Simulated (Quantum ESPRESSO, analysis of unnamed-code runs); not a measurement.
Entries from a set of simulations; values are calculated unless marked as measured.

**Vibrations at H_i in GaN (F-43m) from displaced atoms (Quantum ESPRESSO)**

The cell holds 55 atoms: 27 Ga, 27 N and 1 H. Cell: a = 9.640 Å, b = 9.640 Å, c = 9.640 Å, α = 60.0°, β = 60.0°, γ = 60.0°. It derives from GaN. Nearest the centre at fractional (0.375, 0.542, 0.375): H55 at 0.30 Å, N28 at 1.31 Å, Ga33 at 1.54 Å, N16 at 2.51 Å, N34 at 2.51 Å, N32 at 2.52 Å, Ga45 at 2.56 Å, Ga29 at 2.57 Å. The cell carries charge +1.

- method: Quantum ESPRESSO plane-wave DFT, PBE, GBRV 1.5 PBE potentials; relaxation of all atoms of a defect supercell at fixed charge in a uniform background (and 2 further levels or steps)
- program: Quantum ESPRESSO 7.5 and analysis of the unnamed code runs 0.2.0
- settings of one run: cutoff 612.256 eV, 332 bands, valence Ga: 19.0, N: 5.0, H: 1.0 e, potential kinds Ga: us, N: us, H: us
- cost: 37 runs, 44 min in all on 4 MPI ranks of Arm Neoverse V2, shared host (the runs of this entry)
- notes: The cell carries charge +1 in a uniform background. Limits: harmonic modes at zero temperature, one cell at the zone centre, and PBE’s own bond lengths, which move frequencies by a few per cent; hydrogen in a bridge or a short hydrogen bond is strongly anharmonic, and modes on the outer displaced atoms depend on the cut.
- atoms displaced: 6
- highest modes: 3692, 634, 629, 507 cm⁻¹
- highest mode lies on: H55, share 0.94

The highest mode lies at 3692 cm⁻¹, with a share of 0.94 on H55. In the relaxed cell the nearest neighbours of H55 are N28 at 1.01 Å, Ga33 at 1.83 Å and Ga29 at 2.36 Å.

[Hosts, paths, dates, database ids (printed as entryN), source tags and the programs' standing remarks are cut or masked in the printed files.]
